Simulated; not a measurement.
**Simulated STM of honeycomb GaN on Ir(111)**

Aim: Tersoff-Hamann images and vacuum spectra of honeycomb GaN on Ir(111).

Main program and level: unnamed code; plane-wave DFT, PBE-D3(BJ), built-in PAW, in the first sound run; inputs show where later runs differ.

### 1. Set-up

The cell holds 22 atoms: 16 Ir, 3 N and 3 Ga. Its edges and angles: a = 5.560 Å, b = 5.560 Å, c = 26.651 Å, α = 90.0°, β = 90.0°, γ = 120.0°. Vacuum lies along c.

### 2. Relaxing the slab

The structure is relaxed first, because levels and dipoles at a surface follow the positions of the outer atoms.

Input file input.yaml:

```yaml
crystal:
  lattice:
    - [5.5598830923, 0.0, 0.0]
    - [-2.7799415461, 4.815, 0.0]
    - [0.0, 0.0, 26.6510751011]
  atoms:
    - { symbol: Ir, position: [0.0, 0.0, 0.318936477] }
    - { symbol: Ir, position: [0.0, 0.5, 0.318936477] }
    - { symbol: Ir, position: [0.5, 0.0, 0.318936477] }
    - { symbol: Ir, position: [0.5, 0.5, 0.318936477] }
    - { symbol: Ir, position: [0.33333333, 0.16666667, 0.4021235539] }
    - { symbol: Ir, position: [0.33333333, 0.66666667, 0.4021235539] }
    - { symbol: Ir, position: [0.83333333, 0.16666667, 0.4021235539] }
    - { symbol: Ir, position: [0.83333333, 0.66666667, 0.4021235539] }
    - { symbol: Ir, position: [0.16666667, 0.33333333, 0.4853106307] }
    - { symbol: Ir, position: [0.16666667, 0.83333333, 0.4853106307] }
    - { symbol: Ir, position: [0.66666667, 0.33333333, 0.4853106307] }
    - { symbol: Ir, position: [0.66666667, 0.83333333, 0.4853106307] }
    - { symbol: Ir, position: [0.0, 0.0, 0.5684977076] }
    - { symbol: Ir, position: [0.0, 0.5, 0.5684977076] }
    - { symbol: Ir, position: [0.5, 0.0, 0.5684977076] }
    - { symbol: Ir, position: [0.5, 0.5, 0.5684977076] }
    - { symbol: "N", position: [0.5, 0.5, 0.681063523] }
    - { symbol: "N", position: [0.83333333, 0.16666667, 0.681063523] }
    - { symbol: "N", position: [0.16666667, 0.83333334, 0.681063523] }
    - { symbol: Ga, position: [0.5, 0.83333334, 0.681063523] }
    - { symbol: Ga, position: [0.83333333, 0.5, 0.681063523] }
    - { symbol: Ga, position: [0.16666667, 0.16666667, 0.681063523] }
kpoints:
  mp_grid: { grid: [6, 6, 1] }
hamiltonian:
  xc: pbe
  dispersion: d3bj
scf:
  occupations: { method: fermi_dirac, width: 0.1 }
  convergence: { dr2_threshold: 1.0e-08 }
efield:
  axis: 3
  dipole_correction: true
  ramp_position: 0.97
  ramp_width: 0.06
relax:
  f_tol: 0.015
  max_steps: 90
  constraints: [{ sites: [0, 1, 2, 3, 4, 5, 6, 7] }]
output:
  write_potential: true
  write_density: true
  volumetric_format: npy
```

The run is started by

```bash
dft run input.yaml --threads 4 --pin off --max-ram 12288MiB --backend cpu --events-out ev --progress --plain --runs-dir out
```

Numbers of over 12 decimals in the logs are rounded to 6 here.

Output:

```text
Engine: dft, x86_64-unknown-linux-gnu
Pseudopotentials: kind: paw
Pseudopotential: Ir, paw, valence charge 17, recommended cutoff 420 eV (normal), Ir.paw
Pseudopotential: N, paw, valence charge 5, recommended cutoff 420 eV (normal), N.paw
Pseudopotential: Ga, paw, valence charge 13, recommended cutoff 420 eV (normal), Ga.paw
Functional definition: PBE
  parameter kappa = 0.804
  parameter beta = 0.066725
  exchange = pbe_x(kappa = kappa, mu = beta*pi^2/3)
  correlation = pbe_c(beta = beta)
Crystal: 22 atoms, lattice volume = 713.472 Å³
Basis set: ecut = 420 eV, 13997 PW (Γ), exchange–correlation on 80×80×360 points (8 copies of the dense FFT grid, shifted against one another)
Bands: 196, of which v1, the nominal top of the filled ones, is band 163 counted from 1 (162 counted from 0)
Symmetry: 3 space group operations
Space group: P3 (ITA 143), of the structure as read, at distance tolerance 8.9e-5 Å
k-points: 8 of 36 (time reversal used)
Non-local potential: Ir, projectors of the file, l = 0: 3, l = 1: 2, l = 2: 2, l = 3: 1
Non-local potential: N, projectors of the file, l = 0: 2, l = 1: 2, l = 2: 1
Non-local potential: Ga, projectors of the file, l = 0: 2, l = 1: 2, l = 2: 3, l = 3: 1
PAW form: soft (Blöchl's): semilocal exchange-correlation on the pseudo side does not see the compensation charge
PAW one-centre angular grid: Ir, 590 points (default); XC on 64 Gauss nodes
PAW one-centre angular grid: N, 110 points (default); XC on 64 Gauss nodes
PAW one-centre angular grid: Ga, 590 points (default); XC on 64 Gauss nodes
Initial density: superposition of atomic densities (neutral atoms: chi_scale 0, normalization atom), corrected by the library's trained network
Initial wavefunctions: pseudopotential atomic-orbital guess
Functional: x = pbe(κ = 0.804, μ = 0.219515), c = pbe(β = 0.066725)
SCF iter   1: F=—  HF=-203469.245651 eV  |F-HF|=—  |Δ(HF+E_count)|=         —  Δρ=9.65e-3  dr2=1.14e1  ethr=1.77e-3  p=0.319 e·Å  D=8.08e-2 V/Å  ΔV_dip=-2.15 eV  dr2_dipole=4.53e0  V_vac-E_F(+/−)=3.19/5.34 eV  ⟨swp⟩=7.4  Hψ=6282  notcnv=0  defer=42
efield: sawtooth ramp at fractional position 0.9700 (set: `efield.ramp_position`, or a place that a band, a saddle search or an elastic batch's reference lends), width 0.0600; the density the first Hamiltonian is built on has a dipole p = 0.319 e·Å; the dipole correction subtracts the counter field D = 8.08e-2 V/Å, which shifts the + side's vacuum level by -2.15 eV against the − side's; the planar-averaged density in the ramp window peaks in size at 3.0e-5 e/Å³
preconditioner: auto → LDOS  [metal: Δε(μ)=0.053 eV  Ē_g=8.117 eV  σ=0.100 eV  W_gap=0.13  n_scr=164 (ndim 8)  ℏωp=19.6 eV  f_vac=0.512  D(μ)=17.74/eV (n_scr^D=106)  β→1.0]
SCF iter   2: F=—  HF=-203469.107440 eV  |F-HF|=—  |Δ(HF+E_count)|=   1.38e-1  Δρ=4.13e-3  dr2=1.17e0  ethr=1.77e-3  p=0.150 e·Å  D=3.82e-2 V/Å  ΔV_dip=-1.02 eV  dr2_dipole=5.12e-1  V_vac-E_F(+/−)=4.43/5.45 eV  ⟨swp⟩=2.0  Hψ=1841  notcnv=0  defer=66
SCF iter   3: F=—  HF=-203469.076455 eV  |F-HF|=—  |Δ(HF+E_count)|=   3.10e-2  Δρ=8.52e-4  dr2=1.75e-2  ethr=3.58e-4  p=0.214 e·Å  D=5.43e-2 V/Å  ΔV_dip=-1.45 eV  dr2_dipole=7.40e-3  V_vac-E_F(+/−)=4.04/5.49 eV  ⟨swp⟩=2.0  Hψ=2151  notcnv=0  defer=67
SCF iter   4: F=—  HF=-203469.075064 eV  |F-HF|=—  |Δ(HF+E_count)|=   1.39e-3  Δρ=2.58e-4  dr2=1.73e-3  ethr=5.36e-6  p=0.202 e·Å  D=5.12e-2 V/Å  ΔV_dip=-1.37 eV  dr2_dipole=5.55e-4  V_vac-E_F(+/−)=4.13/5.49 eV  ⟨swp⟩=2.0  Hψ=2414  notcnv=0  defer=63
SCF iter   5: F=—  HF=-203469.075048 eV  |F-HF|=—  |Δ(HF+E_count)|=   1.64e-5  Δρ=1.13e-4  dr2=3.51e-4  ethr=5.29e-7  p=0.201 e·Å  D=5.09e-2 V/Å  ΔV_dip=-1.36 eV  dr2_dipole=2.54e-7  V_vac-E_F(+/−)=4.14/5.50 eV  ⟨swp⟩=2.8  Hψ=2784  notcnv=0  defer=63
SCF iter   6: F=—  HF=-203469.075025 eV  |F-HF|=—  |Δ(HF+E_count)|=   2.32e-5  Δρ=2.87e-5  dr2=1.15e-5  ethr=1.08e-7  p=0.201 e·Å  D=5.10e-2 V/Å  ΔV_dip=-1.36 eV  dr2_dipole=6.59e-7  V_vac-E_F(+/−)=4.14/5.50 eV  ⟨swp⟩=2.2  Hψ=2298  notcnv=0  defer=63
SCF iter   7: F=—  HF=-203469.075517 eV  |F-HF|=—  |Δ(HF+E_count)|=   4.93e-4  Δρ=9.69e-6  dr2=9.51e-7  ethr=3.52e-9  p=0.201 e·Å  D=5.10e-2 V/Å  ΔV_dip=-1.36 eV  dr2_dipole=2.50e-8  V_vac-E_F(+/−)=4.14/5.50 eV  ⟨swp⟩=2.0  Hψ=2773  notcnv=0  defer=63
SCF iter   8: F=—  HF=-203469.075519 eV  |F-HF|=—  |Δ(HF+E_count)|=   1.84e-6  Δρ=3.52e-6  dr2=1.07e-7  ethr=2.92e-10  p=0.201 e·Å  D=5.10e-2 V/Å  ΔV_dip=-1.36 eV  dr2_dipole=4.48e-11  V_vac-E_F(+/−)=4.14/5.50 eV  ⟨swp⟩=3.2  Hψ=3188  notcnv=0  defer=63
SCF iter   9: F=—  HF=-203469.075519 eV  |F-HF|=—  |Δ(HF+E_count)|=   1.05e-7  Δρ=1.13e-6  dr2=1.23e-8  ethr=3.27e-11  p=0.201 e·Å  D=5.10e-2 V/Å  ΔV_dip=-1.36 eV  dr2_dipole=1.01e-10  V_vac-E_F(+/−)=4.14/5.50 eV  ⟨swp⟩=2.1  Hψ=2340  notcnv=0  defer=63
SCF iter  10: F=-203469.075519 eV  HF=-203469.075519 eV  |F-HF|=2.71e-8  |Δ(HF+E_count)|=   4.87e-8  Δρ=3.66e-7  dr2=1.64e-9  ethr=3.07e-12  p=0.201 e·Å  D=5.10e-2 V/Å  ΔV_dip=-1.36 eV  dr2_dipole=5.27e-11  V_vac-E_F(+/−)=4.14/5.50 eV  ⟨swp⟩=9.0  Hψ=10640  notcnv=0
SCF 1 converged in 10 iterations: F = -203469.075519 eV  dr2 = 1.64e-9
  greatest PAW one-centre occupation: 1.000 electrons in one spin orbital (limit 2), on the Ir atom at site 11 (counted from 0), in its partial waves of l = 0
relax step   1: F+E_penalty+E_count = -203469.07551928 eV  Δ(F+E_penalty+E_count) = +0.000e0 eV  max|allowed force component| = 6.853e-1 eV/Å  Δτ_max = 0.0000 Å  (10 SCF iters, accepted)
Initial density: handed on by an earlier stage of this run
Initial wavefunctions: those handed on with the density
iter 1 solved again at ethr=7.45e-4 eV; its pass at ethr=3.10e-3 eV (dr2=2.43e0 eV) is discarded
SCF iter   1: F=—  HF=-203469.483173 eV  |F-HF|=—  |Δ(HF+E_count)|=         —  Δρ=1.24e-2  dr2=2.41e0  ethr=7.45e-4  p=0.201 e·Å  D=5.10e-2 V/Å  ΔV_dip=-1.36 eV  dr2_dipole=3.80e-1  V_vac-E_F(+/−)=4.13/5.49 eV  ⟨swp⟩=2.0  Hψ=5720  notcnv=0  defer=67
efield: sawtooth ramp at fractional position 0.9700 (set: `efield.ramp_position`, or a place that a band, a saddle search or an elastic batch's reference lends), width 0.0600; the density the first Hamiltonian is built on has a dipole p = 0.201 e·Å; the dipole correction subtracts the counter field D = 5.10e-2 V/Å, which shifts the + side's vacuum level by -1.36 eV against the − side's; the planar-averaged density in the ramp window peaks in size at 7.9e-6 e/Å³
preconditioner: auto → LDOS  [metal: Δε(μ)=0.037 eV  Ē_g=8.284 eV  σ=0.100 eV  W_gap=0.09  n_scr=164 (ndim 8)  ℏωp=19.6 eV  f_vac=0.519  D(μ)=18.13/eV (n_scr^D=108)  β→1.0]
[...]
SCF iter   2: F=—  HF=-203470.256764 eV  |F-HF|=—  |Δ(HF+E_count)|=   5.25e-3  Δρ=8.60e-4  dr2=6.42e-3  ethr=6.56e-6  p=0.040 e·Å  D=1.03e-2 V/Å  ΔV_dip=-0.27 eV  dr2_dipole=2.80e-4  V_vac-E_F(+/−)=5.22/5.49 eV  ⟨swp⟩=3.0  Hψ=3166  notcnv=0  defer=68
SCF iter   3: F=—  HF=-203470.255950 eV  |F-HF|=—  |Δ(HF+E_count)|=   8.14e-4  Δρ=1.98e-4  dr2=5.14e-4  ethr=1.97e-6  p=0.042 e·Å  D=1.08e-2 V/Å  ΔV_dip=-0.29 eV  dr2_dipole=7.44e-5  V_vac-E_F(+/−)=5.21/5.49 eV  ⟨swp⟩=2.2  Hψ=2492  notcnv=0  defer=68
SCF iter   4: F=—  HF=-203470.255924 eV  |F-HF|=—  |Δ(HF+E_count)|=   2.63e-5  Δρ=9.63e-5  dr2=1.74e-4  ethr=1.58e-7  p=0.043 e·Å  D=1.08e-2 V/Å  ΔV_dip=-0.29 eV  dr2_dipole=5.86e-6  V_vac-E_F(+/−)=5.20/5.49 eV  ⟨swp⟩=3.0  Hψ=3133  notcnv=0  defer=68
SCF iter   5: F=—  HF=-203470.255925 eV  |F-HF|=—  |Δ(HF+E_count)|=   1.16e-6  Δρ=3.76e-5  dr2=1.78e-5  ethr=5.35e-8  p=0.043 e·Å  D=1.09e-2 V/Å  ΔV_dip=-0.29 eV  dr2_dipole=1.17e-6  V_vac-E_F(+/−)=5.20/5.49 eV  ⟨swp⟩=2.1  Hψ=2353  notcnv=0  defer=68
SCF iter   6: F=—  HF=-203470.256266 eV  |F-HF|=—  |Δ(HF+E_count)|=   3.41e-4  Δρ=1.49e-5  dr2=3.30e-6  ethr=5.46e-9  p=0.043 e·Å  D=1.10e-2 V/Å  ΔV_dip=-0.29 eV  dr2_dipole=4.92e-8  V_vac-E_F(+/−)=5.20/5.49 eV  ⟨swp⟩=2.2  Hψ=2351  notcnv=0  defer=68
SCF iter   7: F=—  HF=-203470.256273 eV  |F-HF|=—  |Δ(HF+E_count)|=   6.42e-6  Δρ=6.30e-6  dr2=7.02e-7  ethr=1.01e-9  p=0.043 e·Å  D=1.10e-2 V/Å  ΔV_dip=-0.29 eV  dr2_dipole=1.19e-8  V_vac-E_F(+/−)=5.20/5.49 eV  ⟨swp⟩=2.4  Hψ=2355  notcnv=0  defer=68
SCF iter   8: F=—  HF=-203470.256276 eV  |F-HF|=—  |Δ(HF+E_count)|=   3.06e-6  Δρ=2.20e-6  dr2=6.92e-8  ethr=2.15e-10  p=0.043 e·Å  D=1.10e-2 V/Å  ΔV_dip=-0.29 eV  dr2_dipole=2.24e-9  V_vac-E_F(+/−)=5.20/5.49 eV  ⟨swp⟩=2.2  Hψ=2310  notcnv=0  defer=68
SCF iter   9: F=-203470.256277 eV  HF=-203470.256276 eV  |F-HF|=1.66e-7  |Δ(HF+E_count)|=   7.76e-7  Δρ=7.18e-7  dr2=4.25e-9  ethr=3.07e-12  p=0.043 e·Å  D=1.10e-2 V/Å  ΔV_dip=-0.29 eV  dr2_dipole=8.74e-11  V_vac-E_F(+/−)=5.20/5.49 eV  ⟨swp⟩=7.9  Hψ=11553  notcnv=0
SCF 7 converged in 9 iterations: F = -203470.256277 eV  dr2 = 4.25e-9
relax step   7: F+E_penalty+E_count = -203470.25627658 eV  Δ(F+E_penalty+E_count) = -1.384e-2 eV  max|allowed force component| = 1.459e-2 eV/Å  Δτ_max = 0.0437 Å  (9 SCF iters, accepted)
NSCF: frozen V_eff on 8 k-points
the band table was solved once a step of the walk had ended and its energy, with any forces and stress, was formed, with the checks that follow a solve (7264 applications of the Hamiltonian). They found nothing against the state; the energy, forces and stress were not computed again (output.eigenvalues in the input reference)
WARN: The output density's exchange-correlation potential varies sharply where the density is thin. Do not read a vacuum level from v_tot or v_xc, or from such a field of the output density. On a cell that repeats whose density bears no net charge and no dipole along the vacuum's axis use v_es (v_loc + v_h of the components); under efield.dipole_correction with no amplitude use v_es + v_field, which holds any externa [...]
SCF converged after 9 iterations
Free energy (F): -203470.256277 eV
Harris-Foulkes:  -203470.256276 eV  (|F-HF|=1.66e-7)
Internal energy: -203469.579345 eV  (E = F + TS)
E sigma→0 (E₀):  -203469.917811 eV
Entropy (-TS):   -0.676931 eV (-30.770 meV/atom)
Fermi energy:    5.994983 eV
Dipole field:    D = 0.010974 V/Å  (p = 0.043268 e·Å, saw-weighted, corrected)
Work function:   Φ+ = 5.2006 eV   Φ− = 5.4931 eV
Levels:          The Fermi level and band energies are counted from a zero that moves with the ramp; work functions are not
--- Per-component energies (eV) ---
  E_band       = -6827.943455
  E_kinetic    = 10666.197489
  E_local      = -585257.873723  (includes V_loc(G=0)·N_el)
  E_nonlocal   = 2585.817934
  E_hartree    = 287682.507627
  E_xc         = -4653.743535
  E_vxc        = -5176.067283  (∫ρ·V_xc dr)
  E_paw        = -153929.407857  (= ΣΔE_a)
  E_vpaw       = -5013.093214  (= ΣTr[D̂ρ^β])
  E_aug_tail   = 0.000934  (compensation charges beyond the density's cutoff)
  E_efield     = 0.000237  (sawtooth field / dipole correction)
  E_vefield    = 2.036350  (∫n·V_field dr)
  E_ewald      = 239447.121602
  E_disp       = -10.200054  (pairwise vdW)
  E_smearing   = -0.676931  (= −TS)
  E_closure    = -0.000000  (closes the sum)
  Σ components = -203470.256277   (vs F -203470.256277, Δ=0.00e0)
--- Forces (eV/Å), atoms counted from 1 ---
  atom   1  Ir     0.00984329    -0.01791685     0.59285225
  atom   2  Ir     0.01059480     0.01748296     0.59285225
  atom   3  Ir    -0.02043809     0.00043389     0.59285225
  atom   4  Ir    -0.00000000    -0.00000000     0.56077680
  atom   5  Ir     0.03893148     0.02169966    -0.56339655
  atom   6  Ir    -0.00067328    -0.04456548    -0.56339655
  atom   7  Ir     0.00000000    -0.00000000    -0.66457313
  atom   8  Ir    -0.03825819     0.02286582    -0.56339655
  atom   9  Ir     0.00216924     0.00314507     0.00079636
  atom  10  Ir     0.00000000     0.00000000     0.00353277
  atom  11  Ir    -0.00380833     0.00030608     0.00079636
  atom  12  Ir     0.00163909    -0.00345115     0.00079636
  atom  13  Ir    -0.00305183    -0.00272670    -0.00539959
  atom  14  Ir     0.00388731    -0.00127961    -0.00539959
  atom  15  Ir    -0.00083548     0.00400631    -0.00539959
  atom  16  Ir     0.00000000     0.00000000    -0.00319892
  atom  17  N     -0.00000000    -0.00000000     0.00696989
  atom  18  N      0.00000000    -0.00000000     0.01384010
  atom  19  N      0.00000000     0.00000000    -0.00751080
  atom  20  Ga     0.00572251    -0.01353852     0.00520870
  atom  21  Ga    -0.01458595     0.00181342     0.00520870
  atom  22  Ga     0.00886345     0.01172509     0.00520870
  max |Σ_I F_I| component: 2.02e-5 eV/Å
--- Band table (eV; the first three rows and the last of 8) ---
  k-point 0: bands = [... 159 lower, 6.5813, 6.5813, 6.6212, 6.6756, 6.6756, 6.6859, 6.7500, 6.7500, ... 29 higher]
  k-point 1: bands = [... 159 lower, 6.1410, 6.3178, 6.3290, 6.3682, 6.4300, 6.4593, 6.4836, 6.6641, ... 29 higher]
  k-point 2: bands = [... 159 lower, 5.5087, 5.6402, 5.6744, 5.8822, 5.9039, 6.0169, 6.1143, 6.1473, ... 29 higher]
  k-point 7: bands = [... 159 lower, 5.6413, 5.6698, 5.6802, 5.8420, 5.8765, 5.9651, 5.9860, 6.0911, ... 29 higher]
--- Relaxed structure (7 steps of the walk, 7 accepted, 0 SCFs on fresh bases) ---
  F+E_penalty+E_count = -203470.25627658 eV   max|allowed force component| = 1.459e-2 eV/Å
  atoms:
    - { symbol: Ir, position: [0, -1.143866146552162e-16, 0.318936477] }
    - { symbol: Ir, position: [-2.7755575615628914e-17, 0.500000, 0.318936477] }
    - { symbol: Ir, position: [0.5, -1.143866146544084e-16, 0.318936477] }
    - { symbol: Ir, position: [0.5, 0.500000, 0.318936477] }
    - { symbol: Ir, position: [0.333333, 0.166667, 0.402124] }
    - { symbol: Ir, position: [0.333333, 0.666667, 0.402124] }
    - { symbol: Ir, position: [0.833333, 0.166667, 0.402124] }
    - { symbol: Ir, position: [0.833333, 0.666667, 0.402124] }
    - { symbol: Ir, position: [0.169761, 0.333195, 0.483479] }
    - { symbol: Ir, position: [0.166667, 0.833333, 0.482809] }
    - { symbol: Ir, position: [0.666805, 0.336566, 0.483479] }
    - { symbol: Ir, position: [0.663434, 0.830239, 0.483479] }
    - { symbol: Ir, position: [0.0022689, 4.5550112901461444e-5, 0.563805] }
    - { symbol: Ir, position: [-4.5550112901637796e-5, 0.502223, 0.563805] }
    - { symbol: Ir, position: [0.497777, -0.0022689, 0.563805] }
    - { symbol: Ir, position: [0.5, 0.500000, 0.568151] }
    - { symbol: N, position: [0.5, 0.500000, 0.650131] }
    - { symbol: N, position: [0.833333, 0.166667, 0.676819] }
    - { symbol: N, position: [0.166667, 0.833333, 0.678705] }
    - { symbol: Ga, position: [0.498433, 0.844399, 0.658991] }
    - { symbol: Ga, position: [0.845966, 0.501567, 0.658991] }
    - { symbol: Ga, position: [0.155601, 0.154034, 0.658991] }
```

The job ended after 2.9 min (4 threads of Intel Xeon Platinum 8488C (Sapphire Rapids), shared host; peak memory 3.1 GiB).

Step by step:

```
step  energy less that of the first step (eV)  largest force component (eV/Å)
   1                                   0.0000                          0.6853
   2                                  -0.2859                          0.9514
   3                                  -0.6435                          0.5264
   4                                  -0.9581                          0.7952
   5                                  -1.1492                          0.3354
   6                                  -1.1669                          0.2005
   7                                  -1.1808                          0.0146
```

The run keeps the 3 symmetry operations that it works with, so distortions that break them were not tested.

The atoms that moved most (Å):

```
atom      dx      dy      dz  length
 N17   0.000   0.000  -0.824   0.824
Ga21   0.066   0.008  -0.588   0.592
Ga22  -0.026  -0.061  -0.588   0.592
Ga20  -0.039   0.053  -0.588   0.592
Ir13   0.012   0.000  -0.125   0.126
Ir15  -0.006  -0.011  -0.125   0.126
Ir14  -0.006   0.011  -0.125   0.126
 N18   0.000   0.000  -0.113   0.113
```

This step gave:

```
energy at zero smearing        : -203469.9178 eV
work function, upper face      : 5.201 eV
work function, lower face      : 5.493 eV
dipole along the normal        : 0.04327 e·Å
step between the vacuum levels : -0.2925 eV
```

The relaxation took 7 steps and lowered the energy by 1.2 eV; the largest force on the free atoms ends at 0.015 eV/Å.

The work function of the upper face is 5.20 eV.

[end of part 1 of 3]

[Logs are printed without paths, hosts, clocks, repeated set-up lines and the standing remarks that a program may print on its own settings, such as how far it seeks lower states.]

[Hosts, paths, dates, database ids (printed as entryN), source tags and the programs' standing remarks are cut or masked in the printed files.]
